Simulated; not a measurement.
# The puckered GeSe bilayer (AB) under a gate

Aim: charge, voltage and capacitance of the puckered GeSe bilayer (AB) in a field-effect set-up.

Method: plane-wave DFT, PBE-D3(BJ), built-in PAW, in the first sound run; inputs show where later runs differ.

### Step 1. Starting point

The cell holds 8 atoms: 4 Ge and 4 Se. Cell: a = 4.260 Å, b = 3.980 Å, c = 47.392 Å, α = 90.0°, β = 90.0°, γ = 90.0°. Regions: layer 1: puckered GeSe, 4 atoms (2 Ge and 2 Se); layer 2: puckered GeSe, 4 atoms (2 Ge and 2 Se). Vacuum lies along c.

### Step 2. Relaxation

The starting cell is a guess, so the in-plane lattice and the atoms are relaxed first, with the slab cut off from its images along the normal.

input.yaml reads:

```yaml
crystal:
  lattice:
    - [4.26, 0.0, 0.0]
    - [0.0, 3.98, 0.0]
    - [0.0, 0.0, 47.3920000006]
  atoms:
    - { symbol: Ge, position: [0.06, 0.0, 0.4135719109] }
    - { symbol: Se, position: [0.44, 0.5, 0.4156819716] }
    - { symbol: Se, position: [0.94, 0.0, 0.4662390277] }
    - { symbol: Ge, position: [0.56, 0.5, 0.4683490885] }
    - { symbol: Ge, position: [0.06, 0.5, 0.5316509115] }
    - { symbol: Se, position: [0.44, 0.0, 0.5337609723] }
    - { symbol: Se, position: [0.94, 0.5, 0.5843180284] }
    - { symbol: Ge, position: [0.56, 0.0, 0.5864280891] }
  periodic: [true, true, false]
kpoints:
  mp_grid: { grid: [8, 8, 1] }
hamiltonian:
  xc: pbe
  dispersion: d3bj
scf:
  occupations: { method: fermi_dirac, width: 0.05 }
  convergence: { dr2_threshold: 1.0e-09 }
relax:
  f_tol: 0.004
  max_steps: 90
  cell: {}
output:
  write_potential: true
  write_density: true
  volumetric_format: npy
```

Launch:

```console
$ dft run input.yaml --threads 8 --pin off --max-ram 16384MiB --backend cpu --events-out ev --progress --plain --runs-dir out
```

Numbers of over 12 decimals in the logs are rounded to 6 here.

Log:

```text
Warning: relax.cell: scf.convergence.dr2_threshold = 1e-9 eV is looser than the 2.41729187573e-10 eV advised for a relaxation that steers and ends on the stress (1e-10 eV for each atom of the cell: 8, times the square of relax.cell.stress_2d_tol = 0.05 N/m over 18.2 Å (the atoms' height at the walk's start and 5 Å past either face), 2.748e-2 GPa, over a crystal's default 0.05). What an SCF threshold leaves in a stress goes as its square root, and in the free energy as the threshold itself, and one threshold admits the most on a small cell: [figures from the program's tests cut] Set scf.convergence.dr2_threshold to 2.41729187573e-10 eV or tighter. [rest of the remark cut]
Engine: dft, x86_64-unknown-linux-gnu
Pseudopotentials: kind: paw
Pseudopotential: Ge, paw, valence charge 14, recommended cutoff 420 eV (normal), Ge.paw
Pseudopotential: Se, paw, valence charge 16, recommended cutoff 420 eV (normal), Se.paw
Functional definition: PBE
  parameter kappa = 0.804
  parameter beta = 0.066725
  exchange = pbe_x(kappa = kappa, mu = beta*pi^2/3)
  correlation = pbe_c(beta = beta)
Crystal: 8 atoms, lattice volume = 803.522 Å³
Basis set: ecut = 420 eV, 15757 PW (Γ), exchange–correlation on 60×54×640 points (8 copies of the dense FFT grid, shifted against one another)
Bands: 72, of which v1, the nominal top of the filled ones, is band 60 counted from 1 (59 counted from 0)
Symmetry: 4 space group operations
Space group: Pmc21 (ITA 26), of the structure as read, at distance tolerance 9.3e-5 Å
k-points: 25 of 64 (time reversal used)
Non-local potential: Ge, projectors of the file, l = 0: 2, l = 1: 2, l = 2: 3, l = 3: 1
Non-local potential: Se, projectors of the file, l = 0: 2, l = 1: 2, l = 2: 3, l = 3: 1
PAW form: soft (Blöchl's): semilocal exchange-correlation on the pseudo side does not see the compensation charge
PAW one-centre angular grid: Ge, 590 points (default); XC on 64 Gauss nodes
PAW one-centre angular grid: Se, 590 points (default); XC on 64 Gauss nodes
Initial density: superposition of atomic densities (neutral atoms: chi_scale 0, normalization atom), corrected by the library's trained network
Initial wavefunctions: pseudopotential atomic-orbital guess
Functional: x = pbe(κ = 0.804, μ = 0.219515), c = pbe(β = 0.066725)
SCF iter   1: F=—  HF=-39060.154143 eV  |F-HF|=—  |Δ(HF+E_count)|=         —  Δρ=9.93e-4  dr2=3.06e-2  ethr=1.77e-3  ⟨swp⟩=10.1  Hψ=8078  notcnv=0  defer=20
preconditioner: auto → Resta (q_TF=auto, 1.987 Å⁻¹)  ε∞=1.8  [insulator: Δε(μ)=1.312 eV  Ē_g=9.125 eV  σ=0.050 eV  W_gap=1.00  n_scr=108 (ndim 8)  ℏωp=8.3 eV  f_vac=0.746  D(μ)=0.00/eV (n_scr^D=0)  ε∞_Penn≈1.8  vacuum switching on, ρ_ref=6.0e-3 e/Å³]
SCF iter   2: F=—  HF=-39060.148514 eV  |F-HF|=—  |Δ(HF+E_count)|=   5.63e-3  Δρ=7.24e-4  dr2=4.64e-2  ethr=2.55e-5  ⟨swp⟩=3.8  Hψ=4118  notcnv=0  defer=99
SCF iter   3: F=—  HF=-39060.144161 eV  |F-HF|=—  |Δ(HF+E_count)|=   4.35e-3  Δρ=3.81e-4  dr2=4.96e-3  ethr=2.55e-5  ⟨swp⟩=2.2  Hψ=2130  notcnv=0  defer=99
SCF iter   4: F=—  HF=-39060.144096 eV  |F-HF|=—  |Δ(HF+E_count)|=   6.53e-5  Δρ=1.40e-4  dr2=3.16e-4  ethr=4.13e-6  ⟨swp⟩=2.4  Hψ=1962  notcnv=0  defer=99
SCF iter   5: F=—  HF=-39060.144204 eV  |F-HF|=—  |Δ(HF+E_count)|=   1.08e-4  Δρ=3.35e-5  dr2=1.57e-5  ethr=2.63e-7  ⟨swp⟩=3.0  Hψ=2512  notcnv=0  defer=99
SCF iter   6: F=—  HF=-39060.144196 eV  |F-HF|=—  |Δ(HF+E_count)|=   7.73e-6  Δρ=1.26e-5  dr2=1.13e-6  ethr=1.31e-8  ⟨swp⟩=3.5  Hψ=3242  notcnv=0  defer=99
SCF iter   7: F=—  HF=-39060.144266 eV  |F-HF|=—  |Δ(HF+E_count)|=   6.97e-5  Δρ=3.79e-6  dr2=1.58e-7  ethr=9.40e-10  ⟨swp⟩=3.0  Hψ=3385  notcnv=0  defer=99
SCF iter   8: F=—  HF=-39060.144266 eV  |F-HF|=—  |Δ(HF+E_count)|=   1.61e-7  Δρ=9.08e-7  dr2=6.35e-9  ethr=1.31e-10  ⟨swp⟩=3.0  Hψ=3339  notcnv=0  defer=99
SCF iter   9: F=-39060.144266 eV  HF=-39060.144266 eV  |F-HF|=9.74e-9  |Δ(HF+E_count)|=   1.44e-8  Δρ=3.31e-7  dr2=6.11e-10  ethr=1.00e-12  ⟨swp⟩=11.1  Hψ=11847  notcnv=0
SCF 1 converged in 9 iterations: F = -39060.144266 eV  dr2 = 6.11e-10
  greatest PAW one-centre occupation: 1.000 electrons in one spin orbital (limit 2), on the Se atom at site 2 (counted from 0), in its partial waves of l = 2
relax step   1: F+E_penalty+E_count = -39060.14426608 eV  Δ(F+E_penalty+E_count) = +0.000e0 eV  max|allowed force component| = 5.011e-1 eV/Å  Δτ_max = 0.0000 Å  P = +1.798 N/m  Ω = 803.522 Å³  fix = [c, alpha, beta]  reactions: c +0.000 N/m  (9 SCF iters, accepted)
Crystal: 8 atoms, lattice volume = 793.236 Å³
Basis set: ecut = 420 eV, 15569 PW (Γ), exchange–correlation on 60×54×640 points (8 copies of the dense FFT grid, shifted against one another)
Initial density: handed on by an earlier stage of this run
Initial wavefunctions: those handed on with the density
iter 1 solved again at ethr=1.07e-4 eV; its pass at ethr=3.10e-3 eV (dr2=1.29e-1 eV) is discarded
SCF iter   1: F=—  HF=-39060.184324 eV  |F-HF|=—  |Δ(HF+E_count)|=         —  Δρ=4.48e-3  dr2=1.29e-1  ethr=1.07e-4  ⟨swp⟩=3.5  Hψ=9669  notcnv=0
preconditioner: auto → Resta (q_TF=auto, 1.992 Å⁻¹)  ε∞=1.8  [insulator: Δε(μ)=1.036 eV  Ē_g=9.082 eV  σ=0.050 eV  W_gap=1.00  n_scr=106 (ndim 8)  ℏωp=8.3 eV  f_vac=0.753  D(μ)=0.00/eV (n_scr^D=0)  ε∞_Penn≈1.8  vacuum switching on, ρ_ref=6.0e-3 e/Å³]
SCF iter   2: F=—  HF=-39060.168824 eV  |F-HF|=—  |Δ(HF+E_count)|=   1.55e-2  Δρ=2.22e-3  dr2=3.02e-2  ethr=1.07e-4  ⟨swp⟩=3.2  Hψ=2606  notcnv=0
SCF iter   3: F=—  HF=-39060.175315 eV  |F-HF|=—  |Δ(HF+E_count)|=   6.49e-3  Δρ=1.20e-3  dr2=7.05e-2  ethr=2.52e-5  ⟨swp⟩=4.7  Hψ=4412  notcnv=0  recentre
SCF iter   4: F=—  HF=-39060.169048 eV  |F-HF|=—  |Δ(HF+E_count)|=   6.27e-3  Δρ=3.53e-4  dr2=5.99e-3  ethr=2.52e-5  ⟨swp⟩=3.0  Hψ=2472  notcnv=0  defer=33
SCF iter   5: F=—  HF=-39060.168532 eV  |F-HF|=—  |Δ(HF+E_count)|=   5.15e-4  Δρ=1.35e-4  dr2=1.06e-4  ethr=4.99e-6  ⟨swp⟩=2.7  Hψ=2352  notcnv=0  defer=37
SCF iter   6: F=—  HF=-39060.168564 eV  |F-HF|=—  |Δ(HF+E_count)|=   3.18e-5  Δρ=3.55e-5  dr2=8.52e-6  ethr=8.87e-8  ⟨swp⟩=3.1  Hψ=3085  notcnv=0  defer=37
SCF iter   7: F=—  HF=-39060.168647 eV  |F-HF|=—  |Δ(HF+E_count)|=   8.27e-5  Δρ=8.45e-6  dr2=5.05e-7  ethr=7.10e-9  ⟨swp⟩=3.0  Hψ=3380  notcnv=0  defer=37
SCF iter   8: F=—  HF=-39060.168647 eV  |F-HF|=—  |Δ(HF+E_count)|=   3.27e-7  Δρ=2.67e-6  dr2=5.85e-8  ethr=4.21e-10  ⟨swp⟩=3.0  Hψ=3194  notcnv=0  defer=37
SCF iter   9: F=—  HF=-39060.168647 eV  |F-HF|=—  |Δ(HF+E_count)|=   9.77e-8  Δρ=7.92e-7  dr2=4.40e-9  ethr=4.88e-11  ⟨swp⟩=3.3  Hψ=3272  notcnv=0  defer=37
[...]
relax step   8: F+E_penalty+E_count = -39060.26597241 eV  Δ(F+E_penalty+E_count) = -6.340e-5 eV  max|allowed force component| = 9.216e-4 eV/Å  Δτ_max = 0.0024 Å  P = +0.006 N/m  Ω = 803.742 Å³  energy of the carried Pulay correction = -6.061e-6 eV  fix = [c, alpha, beta]  reactions: c +0.000 N/m  (6 SCF iters, accepted)
Initial wavefunctions: pseudopotential atomic-orbital guess (no wavefunctions were taken with the density)
iter 1 solved again at ethr=2.74e-7 eV; its pass at ethr=3.10e-3 eV (dr2=3.29e-4 eV) is discarded
SCF iter   1: F=—  HF=-39060.248006 eV  |F-HF|=—  |Δ(HF+E_count)|=         —  Δρ=2.24e-4  dr2=9.27e-6  ethr=2.74e-7  ⟨swp⟩=5.4  Hψ=13957  notcnv=0
preconditioner: auto → Resta (q_TF=auto, 1.987 Å⁻¹)  ε∞=1.8  [insulator: Δε(μ)=1.151 eV  Ē_g=8.991 eV  σ=0.050 eV  W_gap=1.00  n_scr=104 (ndim 8)  ℏωp=8.3 eV  f_vac=0.748  D(μ)=0.00/eV (n_scr^D=0)  ε∞_Penn≈1.8  vacuum switching on, ρ_ref=5.9e-3 e/Å³]
SCF iter   2: F=—  HF=-39060.259610 eV  |F-HF|=—  |Δ(HF+E_count)|=   1.16e-2  Δρ=1.13e-4  dr2=3.35e-6  ethr=7.72e-9  ⟨swp⟩=4.1  Hψ=3793  notcnv=0  defer=1
SCF iter   3: F=—  HF=-39060.264929 eV  |F-HF|=—  |Δ(HF+E_count)|=   5.32e-3  Δρ=3.48e-5  dr2=8.23e-6  ethr=2.79e-9  ⟨swp⟩=3.1  Hψ=2666  notcnv=0  defer=5  recentre
SCF iter   4: F=—  HF=-39060.265898 eV  |F-HF|=—  |Δ(HF+E_count)|=   9.69e-4  Δρ=6.46e-6  dr2=1.48e-7  ethr=2.79e-9  ⟨swp⟩=2.6  Hψ=2321  notcnv=0  defer=7
SCF iter   5: F=—  HF=-39060.265985 eV  |F-HF|=—  |Δ(HF+E_count)|=   8.63e-5  Δρ=9.34e-7  dr2=5.91e-9  ethr=1.23e-10  ⟨swp⟩=3.1  Hψ=2560  notcnv=0  defer=7
iter 6 met the thresholds in force, and the SCF goes on: an eigenvalue changes by 11.43 meV, over its tolerance of 1.05 meV (output.eigenvalues, Limitations)
SCF iter   6: F=-39060.265989 eV  HF=-39060.265989 eV  |F-HF|=1.58e-7  |Δ(HF+E_count)|=   4.00e-6  Δρ=2.83e-7  dr2=6.10e-10  ethr=1.00e-12  ⟨swp⟩=18.2  Hψ=13742  notcnv=0
iter 7 met the thresholds in force, and the SCF goes on: an eigenvalue changes by 2.02 meV, over its tolerance of 1.03 meV (output.eigenvalues, Limitations)
SCF iter   7: F=-39060.265989 eV  HF=-39060.265989 eV  |F-HF|=4.90e-9  |Δ(HF+E_count)|=   1.53e-7  Δρ=8.39e-8  dr2=8.92e-11  ethr=1.00e-12  ⟨swp⟩=7.2  Hψ=9998  notcnv=0
Mixer restart at iter 7: flushing history
SCF iter   8: F=-39060.265989 eV  HF=-39060.265989 eV  |F-HF|=7.06e-10  |Δ(HF+E_count)|=   5.00e-9  Δρ=1.08e-7  dr2=2.80e-10  ethr=1.00e-12  ⟨swp⟩=6.5  Hψ=10034  notcnv=0
WARN: dispersion: an atom stands within reach of a switch of its C6 between two reference coordination numbers of its element: through that C6 alone, e_disp changes by 0.025 eV or more while the distances to its neighbours run over a stretch of 0.05 Å that contains this geometry (sites counted from 0 in the run's list of atoms or, in a supercell that it derives, in that cell's: here a list of 8) — site 3 (Ge): coordination number 3.248 (about 3.02 to 3.47 with every neighbour 0.05 Å farther or nearer), switch near 3.408 between the references 2.919 (weight 0.78) and 3.897 (weight 0.22), e_disp changing by some 0.03 eV; [rest of the remark cut]
SCF 9 converged in 8 iterations: F = -39060.265989 eV  dr2 = 2.80e-10
relax step   9: F+E_penalty+E_count = -39060.26598881 eV  Δ(F+E_penalty+E_count) = -1.640e-5 eV  max|allowed force component| = 9.210e-4 eV/Å  Δτ_max = 0.0000 Å  P = +0.006 N/m  Ω = 803.742 Å³  fix = [c, alpha, beta]  reactions: c +0.000 N/m  stress off target by 8.05e-3 N/m on what of the cell is left free  SCF on the basis re-selected at this cell (its energy is not comparable with the rows above)  (8 SCF iters)
basis re-selected at this cell: Δ(F+E_penalty+E_count) = -1.640e-5 eV, ΔP = -0.000 N/m vs the last step (what re-selecting the basis moved, of the pressure what is left beyond the Pulay correction that the steps carried, after the strain that the cell walked since its last selection, with what the two solves' SCF thresholds leave and, on support functions, any second-order correction that the steps lacked; it is no m [...]
dispersion: the relaxed geometry stands within reach of a switch of an atom's C6, across which e_disp changes (each atom's share, over what another start of this relaxation can change, by strains that relax.cell.fix and crystal.periodic leave, which move a neighbour at the mean distance by 0.05 Å at the most, and each atom moved with its periodic images by 0.025 Å at the most, and none along a coordinate that relax.c [...]
SCF converged after 8 iterations
an eigenvalue changed by more than its tolerance at an iteration that met the thresholds in force, so the SCF went on 2 times, its first undamped step at iteration 7: the last check found none over its tolerance
Free energy (F): -39060.265989 eV
Harris-Foulkes:  -39060.265989 eV  (|F-HF|=7.06e-10)
Internal energy: -39060.265987 eV  (E = F + TS)
E sigma→0 (E₀):  -39060.265988 eV
Entropy (-TS):   -0.000001 eV (-0.000 meV/atom)
Fermi energy:    -4.051627 eV
--- Per-component energies (eV) ---
  E_band       = -3657.174924
  E_kinetic    = 909.081265
  E_local      = -657445.992881  (includes V_loc(G=0)·N_el)
  E_nonlocal   = -726.478276
  E_hartree    = 327295.932654
  E_xc         = -716.823209
  E_vxc        = -646.965769  (∫ρ·V_xc dr)
  E_paw        = -15704.408719  (= ΣΔE_a)
  E_vpaw       = -338.685276  (= ΣTr[D̂ρ^β])
  E_aug_tail   = -0.001209  (compensation charges beyond the density's cutoff)
  E_ewald      = 307330.772209
  E_disp       = -2.347822  (pairwise vdW)
  E_smearing   = -0.000001  (= −TS)
  E_closure    = -0.000000  (closes the sum)
  Σ components = -39060.265989   (vs F -39060.265989, Δ=0.00e0)
--- Forces (eV/Å), atoms counted from 1 ---
  atom   1  Ge    -0.00031620     0.00000000    -0.00087744
  atom   2  Se     0.00072918     0.00000000     0.00013431
  atom   3  Se     0.00050804    -0.00000000     0.00030482
  atom   4  Ge    -0.00092101     0.00000000     0.00037762
  atom   5  Ge    -0.00092101     0.00000000    -0.00037762
  atom   6  Se     0.00050804    -0.00000000    -0.00030482
  atom   7  Se     0.00072918     0.00000000    -0.00013431
  atom   8  Ge    -0.00031620     0.00000000     0.00087744
  max |Σ_I F_I| component: 1.54e-8 eV/Å
--- 2D stress c σ (N/m, compression-positive) ---
        0.008051       0.000000       0.000000
        0.000000       0.003071       0.000000
        0.000000       0.000000       0.000000
  P = ½ c Tr σ = 0.0056 N/m
--- Band table (eV; the first three rows and the last of 25) ---
  k-point 0: bands = [... 56 lower, -6.4137, -6.2323, -5.2105, -5.1198, -3.3822, -2.0672, -1.8745, -1.8301, ... 8 higher]
  k-point 1: bands = [... 56 lower, -6.1351, -6.0624, -5.2066, -5.1432, -3.3698, -1.9883, -1.6605, -1.4253, ... 8 higher]
  k-point 2: bands = [... 56 lower, -5.8108, -5.7223, -5.3344, -5.2867, -3.2317, -2.7721, -2.5588, -2.0028, ... 8 higher]
  k-point 24: bands = [... 56 lower, -6.3198, -6.3198, -6.3095, -6.3095, -1.6252, -1.6252, -1.4650, -1.4650, ... 8 higher]
  the weakly bound empty levels are not read free of the cell's end (no_gap_told)
--- Relaxed structure (8 steps of the walk, 8 accepted, 1 SCFs on fresh bases) ---
  F+E_penalty+E_count = -39060.26598881 eV   max|allowed force component| = 9.210e-4 eV/Å   (the final SCF, on the basis selected at the relaxed cell)
  cell:  # Å, volume = 803.7421 Å³
    - [4.315874, 0.0, 0.0]
    - [0.0, 3.929551, 0.0]
    - [0.0, 0.0, 47.3920000006]
  atoms:
    - { symbol: Ge, position: [0.045945, 0, 0.414846] }
    - { symbol: Se, position: [0.452434, 0.5, 0.415204] }
    - { symbol: Se, position: [0.953618, 0, 0.467677] }
    - { symbol: Ge, position: [0.548002, 0.5, 0.468514] }
    - { symbol: Ge, position: [0.048002, 0.5, 0.531486] }
    - { symbol: Se, position: [0.453618, 0, 0.532323] }
    - { symbol: Se, position: [0.952434, 0.5, 0.584796] }
    - { symbol: Ge, position: [0.545945, 0, 0.585154] }
```

It took 2 min on 8 threads of Intel Xeon at 2.60GHz (Ice Lake), shared host; peak memory 3 GiB.

The steps of the relaxation:

```csv
step,energy less that of the first step (eV),largest force component (eV/Å),volume (Å³)
1,0.0000,0.5011,803.52
2,-0.0244,0.3594,793.24
3,-0.1100,0.1094,797.12
4,-0.1129,0.0965,798.62
5,-0.1208,0.0367,803.40
6,-0.1215,0.0138,804.62
7,-0.1216,0.0114,802.93
8,-0.1217,0.0009,803.74
9*,-0.1217,0.0009,803.74
```

Relaxation steps marked * repeat the geometry before them on a plane-wave basis chosen anew for their cell, so energy and pressure can jump there.

Forces are held to the 4 operations that the run works with; a distortion that breaks them can't arise in this run.

| cell as run | before | after | change |
| --- | --- | --- | --- |
| a (Å) | 4.260 | 4.316 | +1.3 % |
| b (Å) | 3.980 | 3.930 | -1.3 % |

The atoms that moved most (Å, along periodic axes as changes of fractional coordinates times the final cell, across vacuum about the mean position):

| atom | dx | dy | dz | length |
| --- | --- | --- | --- | --- |
| Se3 | 0.059 | 0.000 | 0.068 | 0.090 |
| Se6 | 0.059 | 0.000 | -0.068 | 0.090 |
| Ge1 | -0.061 | 0.000 | 0.060 | 0.086 |
| Ge8 | -0.061 | 0.000 | -0.060 | 0.086 |
| Se2 | 0.054 | 0.000 | -0.023 | 0.058 |
| Se7 | 0.054 | 0.000 | 0.023 | 0.058 |
| Ge4 | -0.052 | 0.000 | 0.008 | 0.052 |
| Ge5 | -0.052 | 0.000 | -0.008 | 0.052 |

The lattice constant a goes from 4.260 to 4.316 Å.

[end of part 1 of 3]

[Logs are printed without paths, hosts, clocks, repeated set-up lines and the standing remarks that a program may print on its own settings, such as how far it seeks lower states.]

[Hosts, paths, dates, database ids (printed as entryN), source tags and the programs' standing remarks are cut or masked in the printed files.]

[Maps of the electrostatic potential energy from the program leave out the sawtooth potential of an applied field or a dipole correction, so their vacuum need not be flat; planar profiles and work functions include it.]
